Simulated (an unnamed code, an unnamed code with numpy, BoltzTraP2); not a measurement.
# What limits the mobility in LiTlBr2 (invented, alpha-NaFeO2 type)

Wanted: Fröhlich constants, polaron energies and a first estimate of mobilities in LiTlBr2 (invented, alpha-NaFeO2 type). The cell was relaxed beforehand at this level; its volume lies 1.9 % under that of the starting entry.

Main program and level: unnamed code; DFT PBE, scalar-relativistic, plane waves, PAW.

This is a report of a sequence of runs, with most program output left out.

**1. The structure**

The structure is trigonal, space group R-3m (No. 166). Conventional cell: a = 4.223 Å, b = 4.223 Å, c = 22.486 Å, α = 90.00°, β = 90.00°, γ = 120.00°. Nearest to Li lie 6 Br at 2.85 Å. Tl has 6 Br at 3.33 Å nearest. Br has 3 Li at 2.85 Å and 3 Tl at 3.33 Å nearest. Farther neighbours and most contacts between anions are not listed.

**2. Tighter thresholds**

The runs that follow take small differences, which need a base closer to rest than an ordinary relaxation gives.

Contents of input.yaml:

```yaml
crystal:
  lattice:
    - [2.1114379316, 1.2190392582, 7.4953387416]
    - [-2.1114379316, 1.2190392582, 7.4953387416]
    - [0.0, -2.4380785163, 7.4953387416]
  atoms:
    - { symbol: Li, position: [1.0, 0.0, 0.0] }
    - { symbol: Tl, position: [0.5, 0.5, 0.5] }
    - { symbol: Br, position: [0.2672919706, 0.2672919706, 0.2672919706] }
    - { symbol: Br, position: [0.7327080294, 0.7327080294, 0.7327080294] }
kpoints:
  mp_grid: { grid: [9, 9, 9] }
hamiltonian:
  xc: pbe
scf:
  occupations: { method: fixed }
output:
  forces: true
  stress: true
  eigenvalues: true
relax:
  adjacent_minimum: "off"
  f_tol: 0.001
  max_steps: 60
  cell: { stress_tol: 0.01 }
```

On the command line:

```bash
> dft run input.yaml --threads 2 --pin off --max-ram 5120MiB --backend cpu --events-out ev --progress --plain --runs-dir out
```

Run time: 14 s. Hardware: 2 threads of Arm Neoverse V2, shared host; peak memory 0.48 GiB.

Little changed from the start: no atom moved by 0.005 Å and no cell edge by 0.1 %.

Numbers from this step:

```yaml
free_energy: -17219.8704 eV
pressure: 0.003741 GPa
energy_per_atom: -4304.9676 eV
volume_per_atom: 28.96 Å³
vbm_k: 0.4444, 0.4444, 0.4444
cbm_k: 0, 0.4444, 0.4444
gap_on_the_ground_state_mesh: 2.303 eV
direct_gap_on_the_ground_state_mesh: 3.047 eV
```

**3. Effective masses**

Central differences along 13 directions give the curvature at each extremum. Two step lengths are used, which the caption names.

Contents of input.yaml:

```yaml
crystal:
  lattice:
    - [2.1117154398, 1.2191994777, 7.4977603835]
    - [-2.1117154398, 1.2191994777, 7.4977603835]
    - [0.0, -2.4383989553, 7.4977603836]
  atoms:
    - { symbol: Li, position: [1.0, 0.0, 0.0] }
    - { symbol: Tl, position: [0.5, 0.5, 0.5] }
    - { symbol: Br, position: [0.2672834108, 0.2672834108, 0.2672834108] }
    - { symbol: Br, position: [0.7327165892, 0.7327165892, 0.7327165892] }
kpoints:
  mp_grid: { grid: [9, 9, 9] }
hamiltonian:
  xc: pbe
scf:
  occupations: { method: gaussian, width: 0.01 }
  n_extra_bands: 10
output:
  eigenvalues: true
  eigenstates:
    kpoints:
      - [0.0, -0.5, -0.5]
      - [0.00268872, -0.50268872, -0.5]
      - [0.001552333, -0.498447667, -0.503104666]
      - [0.009546445, -0.490453555, -0.490453555]
      - [0.002998877, -0.500803547, -0.50219533]
      - [0.000803547, -0.502998877, -0.49780467]
      - [0.008651568, -0.495150856, -0.493249644]
      - [-0.004849144, -0.508651568, -0.506750356]
      [... 204 more points cut here ...]
checkpoint:
  read: start.run
  write: ck
  compress: false
  write_wavefunctions: false
  write_every: 100000
```

Wall time 13 s (2 threads); peak memory 0.54 GiB; 25 s of CPU time.

Numbers from this step:

```yaml
free_energy: -17219.8705 eV
gap: 2.211 eV
direct_gap_on_the_ground_state_mesh: 3.048 eV
least_direct_gap_at_the_extrema: 2.994 eV
```

Principal masses from central differences at 0.008 and 0.03 1/Å; none where several bands meet, where no mass tensor could be fitted or where the gap at the point is too small for a parabola. Band extrema:

```
      band       point    k1      k2       k3  valleys in the zone  degeneracy  E - E_VBM (eV)  direct gap there (eV)  m1 (m_e)  m2 (m_e)  m3 (m_e)  DOS mass of one valley (m_e)  conductivity mass (m_e)  non-parabolicity (1/eV)
conduction           F     0    -0.5     -0.5                    3           1           2.211                  3.407     0.293     0.508     0.692                         0.469                    0.439                        -
conduction           T  -0.5    -0.5     -0.5                    1           1           2.994                  2.994     0.336     0.337     0.357                         0.343                    0.343                        -
   valence           T  -0.5    -0.5     -0.5                    1           1               0                  2.994     0.264      1.29      1.29                         0.762                    0.563                        -
   valence  Γ-S_0 0.56     0  0.1907  -0.1907                    6           1         -0.4828                  3.663     0.547      1.09      1.43                         0.948                    0.871                        -
```

The refined gap is 2.211 eV, 92 meV under the value on the ground-state mesh, which misses an extremum. Spin–orbit coupling is left out, and with these heavy atoms it can move the edges and change the masses.

**4. Deformation potentials**

Levels of different cells share no zero. Differences between bands need none; single edges are taken against a deep semicore band.

This step: DFT PBE, scalar-relativistic, plane waves, PAW (unnamed code with numpy post-processing).

Numbers from this step:

```
modulus for uniform scaling (Voigt)     : 20.1 GPa
conduction volume potential             : 3.148 eV, from the deepest semicore band
valence volume potential                : 0.213 eV, from the deepest semicore band
longitudinal constants                  : 22.9, 22.9, 42.4 GPa, along x, y and z of the run's Cartesian frame, ions relaxed
effective acoustic potentials           : 4.67, 2.52 eV, electrons and holes, as the scattering model takes them: the volume part, with a shear part where a uniaxial potential or b and d were obtained; below cubic symmetry the r.m.s. over the strain directions that were run, each counted once
bulk modulus                            : 18.7 GPa
volume deformation potential of the gap : 2.935 eV, dE_gap/dlnV
pressure coefficient of the gap         : -198.6 meV/GPa
```

Central differences at +-0.005; hydro per unit volume strain; mean over a degenerate set; potential at the nuclei: smooth potential under a Gaussian of 0.2 Å, mean over atoms; neither reference gives absolute potentials. Deformation, by row:

```
strain        band  point  kx (Å⁻¹)  ky (Å⁻¹)  kz (Å⁻¹)  dE/d(strain), from the electrostatic potential at the nuclei (eV)  the same from the deepest semicore band (eV)  lowest branch less the mean (eV)  highest branch less the mean (eV)
 hydro  conduction      F     0.744     0.429    -0.279                                                                  -                                         3.148                                 -                                  -
 hydro     valence      T         0         0    -0.419                                                                  -                                         0.213                                 -                                  -
    xx  conduction      F     0.744     0.429    -0.279                                                                  -                                         6.756                                 -                                  -
    xx  conduction      F         0    -0.859    -0.279                                                                  -                                         4.433                                 -                                  -
    xx     valence      T         0         0    -0.419                                                                  -                                         1.838                                 -                                  -
    zz  conduction      F     0.744     0.429    -0.279                                                                  -                                        -2.566                                 -                                  -
    zz     valence      T         0         0    -0.419                                                                  -                                        -3.059                                 -                                  -
```

One per cent more volume, by uniform scaling, moves the gap of 2.21 eV by +29 meV.

**5. Linear response at Γ**

Polar scattering is set by the two dielectric constants and the longitudinal optical modes, which linear response at the zone centre gives.

This step: DFT PBE, scalar-relativistic, plane waves, PAW (unnamed code).

input.yaml, the sections that differ from step 3:

```yaml
scf:
  occupations: { method: fixed }
output:
  eigenvalues: true
phonons:
  method: dfpt
  dielectric: true
  rigid_motions: translations
# crystal, kpoints, hamiltonian: as in step 3
# checkpoint: removed
```

The job ended after 6.8 min (2 threads; peak memory 2.1 GiB; 13 min of CPU time).

This step gave:

| Quantity | Value |
| --- | --- |
| free energy | -17219.8704 eV |
| point group | -3m |
| direct gap on the ground-state mesh | 3.047 eV |

ε∞:

```
4.09 0.00 0.00
0.00 4.09 0.00
0.00 0.00 4.64
```

ε₀ (ions relaxed, fixed cell):

```
27.86  0.00  0.00
 0.00 27.86  0.00
 0.00  0.00 40.82
```

Born charge (rows field, columns displacement) (e), principal values of the symmetric part by kind of site:

```
atom  atoms with these values    low  middle   high   mean
 Li1                        1   1.40    1.40   1.54   1.44
 Tl2                        1   1.63    1.63   2.07   1.78
 Br3                        2  -1.80   -1.52  -1.52  -1.61
```

In full for Tl2:

```
1.63 0.00 0.00
0.00 1.63 0.00
0.00 0.00 2.07
```

No LO-TO term; unit eigenvectors of the mass-weighted matrix. Modes at Γ, with each element's share of the kinetic energy:

```
mode  frequency (cm⁻¹)  symmetry  Li %  Tl %  Br %
   1               0.0         -     2    55    43
   2               0.0         -     2    55    43
   3               0.0         -     2    55    43
   4              45.0         -     0    45    55
   5              45.0         -     0    45    55
   6              46.6         -     3    40    57
   7              61.9        Eg     0     0   100
   8              61.9        Eg     0     0   100
   9              97.7        Eu    98     0     2
  10              97.7        Eu    98     0     2
  11             112.5       A1g     0     0   100
  12             215.0       A2u    95     5     0
```

Displacements in mode 4 (45.0 cm⁻¹), the largest set to 1:
```
Li1 -0.01 -0.40  0.00
Tl2  0.02  0.80  0.00
Br3 -0.02 -1.00  0.00
Br4 -0.02 -1.00  0.00
```

Displacements in mode 9 (97.7 cm⁻¹), the largest set to 1:
```
Li1  0.02  1.00  0.00
Tl2  0.00 -0.01  0.00
Br3  0.00 -0.03  0.00
Br4  0.00 -0.03  0.00
```

The ions raise the dielectric constant from 4.27 to 32.2, as means over the axes. At Γ itself the modes leave out the LO-TO term; with it the longitudinal polar modes lie above their transverse partners.

**6. Polaron and mobility models**

The masses and dielectric data now enter closed formulas: Feynman's polaron for polar coupling.

This step: DFT PBE, scalar-relativistic, plane waves, PAW (unnamed code with numpy post-processing).

Numbers from this step:

```
electron hydrogenic level : 5.77 meV, effective-mass donor or acceptor, conductivity mass and static constant
electron bohr radius      : 38.7 Å
hole hydrogenic level     : 7.39 meV, effective-mass donor or acceptor, conductivity mass and static constant
hole bohr radius          : 30.3 Å
Wannier exciton binding   : 184, 3.24 meV, with eps_inf and with eps_static
```

Isotropic Froehlich model, one effective LO mode; binding, v, w, mass and radius near 0 K, while the mobility takes v and w at 300 K. Polarons, by row:

```
 carrier  Froehlich alpha  alpha hw (meV)  Feynman binding energy (meV)     v     w  model mass v²/w² (band masses)  radius (Å)  Hellwarth mobility at 300 K (cm²/Vs)
electron             3.18            82.5                          86.9  3.42  2.47                            1.92          24                                  14.5
    hole             4.05             105                           113  3.65   2.3                            2.53        16.2                                  7.18
```

Polar modes alone. Table of electron mobility, Hellwarth polaron by temperature:

```
temperature (K)  electron mobility, Hellwarth polaron (cm²/Vs)
            100                                           58.9
            150                                             28
            200                                           19.9
            300                                           14.5
            400                                           12.3
            500                                           11.1
            700                                           9.72
```

Polar modes alone. The hole mobility, Hellwarth polaron by temperature:

```
temperature (K)  hole mobility, Hellwarth polaron (cm²/Vs)
            100                                         28
            150                                       13.3
            200                                       9.55
            300                                       7.18
            400                                        6.3
            500                                        5.8
            700                                       5.21
```

Formulas: α = (e²/4πε₀ħ)(1/ε∞ − 1/ε₀)√(m/2ħω) with the density-of-states mass of one valley; Feynman's variational v and w at temperature (Ōsaka), with Hellwarth's mobility on the conductivity mass; acoustic rate ∝ D² kT g(E)/C; Brooks–Herring impurities; elastic rates added at each energy, and the polar term solved with its in-scattering on Rode's ladder of energies E ± ħω; hydrogenic level 13.6 eV · m/ε₀² on the conductivity mass.

The models took:

| Item | Value |
| --- | --- |
| masses from | DFT PBE, scalar-relativistic, plane waves, PAW  |
| coupling from | DFT PBE, scalar-relativistic, plane waves, PAW  |
| ε∞ | 4.275  |
| ε static | 32.18  |
| LO energy | 25.96 meV, effective (Hellwarth-Biaggio B) |
| longitudinal modulus | 29.4 GPa |
| potential reference | deepest semicore band  |
| electron DOS mass | 0.469 m_e, one valley and band |
| electron conductivity mass | 0.439 m_e |
| electron valleys or bands | 3  |
| hole DOS mass | 0.762 m_e, one valley and band |
| hole conductivity mass | 0.563 m_e |
| hole valleys or bands | 1  |

**7. Outcome**

```json
{"electron polaron": "α = 3.18, binding 86.9 meV, Hellwarth mobility (polar modes) 14.5 cm²/Vs at 300 K", "hole polaron": "α = 4.05, binding 113 meV, Hellwarth mobility (polar modes) 7.18 cm²/Vs at 300 K", "electron hydrogenic level": "5.77 meV, effective-mass donor or acceptor, conductivity mass and static constant", "electron bohr radius": "38.7 Å", "hole hydrogenic level": "7.39 meV, effective-mass donor or acceptor, conductivity mass and static constant", "hole bohr radius": "30.3 Å", "Wannier exciton binding": "184, 3.24 meV, with eps_inf and with eps_static"}
```

Both carriers couple with intermediate strength, and form large polarons of raised mass. No relaxation-time mobility is given for the electron: its polar coupling is too strong for a scattering picture. No relaxation-time mobility is given for the hole: its polar coupling is too strong for a scattering picture. The continuum model cannot tell whether a carrier traps itself on a few atoms, as holes do in many halides and oxides. The pressure coefficient in the table follows from the strain along each axis, since pressure strains this cell unevenly. The masses differ strongly by direction, which one averaged mobility hides. These are closed-form models on parabolic, isotropic bands, good for trends. They leave out intervalley, optical deformation and piezoelectric scattering, so where polar coupling is weak the mobilities can be several times too high, for holes up to ten times. Semilocal functionals usually give gaps that are too small, and light masses that are too light along with them. Spin–orbit coupling is left out, which can shift and split bands of the heavier elements. The structure was built on a prototype and is not known to exist; its stability against other structures was not tested. Below cubic symmetry pressure strains the axes unequally, so the pressure coefficient is built from the potentials along the axes and differs from −a/B.

[Launcher and loader lines and one remark on files are left out of these logs.]

[Logs are printed without paths, hosts, clocks, repeated set-up lines and the standing remarks that a program may print on its own settings, such as how far it seeks lower states.]

[Hosts, paths, dates, database ids (printed as entryN), source tags and the programs' standing remarks are cut or masked in the printed files.]
